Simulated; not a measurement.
**Simulated STM of Mg(0001)-(√3×√3)R30°-H, top site**

Aim: Tersoff-Hamann images and vacuum spectra of Mg(0001)-(√3×√3)R30°-H, top site.

Method: plane-wave DFT, PBEsol, built-in PAW, in the first sound run; inputs show where later runs differ.

## (1) The starting structure

The cell holds 13 atoms: 12 Mg and 1 H. Its edges and angles: a = 5.560 Å, b = 5.560 Å, c = 26.574 Å, α = 90.0°, β = 90.0°, γ = 60.0°. Vacuum lies along c.

As a file:

```cif
data_structure
_symmetry_space_group_name_H-M 'P 1'
_symmetry_Int_Tables_number 1
_cell_length_a 5.5599
_cell_length_b 5.5599
_cell_length_c 26.5736
_cell_angle_alpha 90.000
_cell_angle_beta 90.000
_cell_angle_gamma 60.000
_cell_volume 711.40
loop_
_atom_site_label
_atom_site_type_symbol
_atom_site_fract_x
_atom_site_fract_y
_atom_site_fract_z
_atom_site_occupancy
Mg1 Mg 0.00000 0.33333 0.31987 1
Mg2 Mg 0.33333 0.66667 0.31987 1
Mg3 Mg 0.66667 0.00000 0.31987 1
Mg4 Mg 0.00000 0.00000 0.41795 1
Mg5 Mg 0.33333 0.33333 0.41795 1
Mg6 Mg 0.66667 0.66667 0.41795 1
Mg7 Mg 0.00000 0.33333 0.51604 1
Mg8 Mg 0.33333 0.66667 0.51604 1
Mg9 Mg 0.66667 0.00000 0.51604 1
Mg10 Mg 0.00000 0.00000 0.61413 1
Mg11 Mg 0.33333 0.33333 0.61413 1
Mg12 Mg 0.66667 0.66667 0.61413 1
H13 H 0.00000 0.00000 0.68013 1
```

## (2) Relaxing the slab

The structure is relaxed first, because levels and dipoles at a surface follow the positions of the outer atoms.

The input, input.yaml:

```yaml
crystal:
  lattice:
    - [5.5598830923, 0.0, 0.0]
    - [2.7799415461, 4.815, 0.0]
    - [0.0, 0.0, 26.5736227127]
  atoms:
    - { symbol: Mg, position: [0.0, 0.33333333, 0.3198660601] }
    - { symbol: Mg, position: [0.33333333, 0.66666667, 0.3198660601] }
    - { symbol: Mg, position: [0.66666667, 0.0, 0.3198660601] }
    - { symbol: Mg, position: [0.0, 0.0, 0.4179527993] }
    - { symbol: Mg, position: [0.33333333, 0.33333333, 0.4179527993] }
    - { symbol: Mg, position: [0.66666667, 0.66666667, 0.4179527993] }
    - { symbol: Mg, position: [0.0, 0.33333333, 0.5160395385] }
    - { symbol: Mg, position: [0.33333333, 0.66666667, 0.5160395385] }
    - { symbol: Mg, position: [0.66666667, 0.0, 0.5160395385] }
    - { symbol: Mg, position: [0.0, 0.0, 0.6141262776] }
    - { symbol: Mg, position: [0.33333333, 0.33333333, 0.6141262776] }
    - { symbol: Mg, position: [0.66666667, 0.66666667, 0.6141262776] }
    - { symbol: H, position: [0.0, 0.0, 0.6801339399] }
kpoints:
  mp_grid: { grid: [6, 6, 1] }
hamiltonian:
  xc: pbesol
scf:
  occupations: { method: fermi_dirac, width: 0.1 }
  convergence: { dr2_threshold: 1.0e-08 }
efield:
  axis: 3
  dipole_correction: true
  ramp_position: 0.97
  ramp_width: 0.06
relax:
  f_tol: 0.015
  max_steps: 90
  constraints: [{ sites: [0, 1, 2, 3, 4, 5] }]
output:
  write_potential: true
  write_density: true
  volumetric_format: npy
```

The run is started by

```console
> dft run input.yaml --threads 4 --pin off --max-ram 6144MiB --backend cpu --events-out ev --progress --plain --runs-dir out
```

Planned after this: band densities for the images; another functional: hamiltonian.xc = "r2scan"; another functional: hamiltonian.xc = "pbe"; varying the input. Settings of the main run: cutoff 600 eV, 12×12×1 k-mesh, Fermi-Dirac occupations, smearing width 0.05 eV, surface Mg(0001)-(√3×√3)R30°-H, top site, biases (-0.1, -0.5, -1, 0.1, 0.5, 1) V, heights (2.5, 4) Å, PAW set soft 2.

Before running: what should come out for the filled states, sample bias -0.1 V, setpoint the mean density at 2.5 Å; and empty states, sample bias +0.5 V, setpoint the mean density at 2.5 Å?

An odd count of 121 valence electrons without spin polarisation leaves states at the Fermi level. The bright spots lie over Mg or, by bias and height, over H in the filled states and over H in the empty states, with corrugations from 0.15 to 0.70 Å. Between 3 and 5 Å the density falls as exp(−2κz) with κ from 1.19 to 1.31 Å⁻¹, so the current drops by a factor of 11 to 14 per ångström.

- work function: 4.75 eV
- filled states, sample bias -0.1 V, setpoint the mean density at 2.5 Å: corrugation 0.15 Å, highest over Mg
- filled states, sample bias -0.1 V, setpoint the mean density at 4 Å: corrugation 0.23 Å, highest over Mg
- filled states, sample bias -0.5 V, setpoint the mean density at 2.5 Å: corrugation 0.62 Å, highest over H
- filled states, sample bias -0.5 V, setpoint the mean density at 4 Å: corrugation 0.41 Å, highest over H
- filled states, sample bias -1 V, setpoint the mean density at 2.5 Å: corrugation 0.66 Å, highest over H
- filled states, sample bias -1 V, setpoint the mean density at 4 Å: corrugation 0.45 Å, highest over H
- empty states, sample bias +0.1 V, setpoint the mean density at 2.5 Å: corrugation 0.63 Å, highest over H
- empty states, sample bias +0.1 V, setpoint the mean density at 4 Å: corrugation 0.40 Å, highest over H
- empty states, sample bias +0.5 V, setpoint the mean density at 2.5 Å: corrugation 0.70 Å, highest over H
- empty states, sample bias +0.5 V, setpoint the mean density at 4 Å: corrugation 0.47 Å, highest over H
- empty states, sample bias +1 V, setpoint the mean density at 2.5 Å: corrugation 0.55 Å, highest over H
- empty states, sample bias +1 V, setpoint the mean density at 4 Å: corrugation 0.31 Å, highest over H

Windows of 0.1 eV or less hold few states of the mesh, so their images are sensitive to sampling. The Tersoff-Hamann model takes an s-wave tip and leaves out forces between tip and sample. Images nearer than 3 Å are at the edge of what it can describe. The in-plane cell was held at the value typed in, not relaxed.

Measured cost of this study's runs, whether or not they are used above (Mg12H, 13 atoms), all on 4 threads of Intel Xeon Platinum 8375C at 2.90GHz (Ice Lake), shared host:

| run | level | k-mesh | cutoff | wall time |
| --- | --- | --- | --- | --- |
| relaxation of atoms | PBEsol | 6×6×1 | 420 eV | 17 s |
| SCF and DOS | PBEsol | 12×12×1 | 600 eV | 46 s |
| SCF | r2SCAN | 12×12×1 | 600 eV | 69 s |
| SCF | PBE | 12×12×1 | 600 eV | 42 s |
| SCF (altered settings) | PBEsol | 3×3×1 | 600 eV | 11 s |

[Logs are printed without paths, hosts, clocks, repeated set-up lines and the standing remarks that a program may print on its own settings, such as how far it seeks lower states.]

[Hosts, paths, dates, database ids (printed as entryN), source tags and the programs' standing remarks are cut or masked in the printed files.]
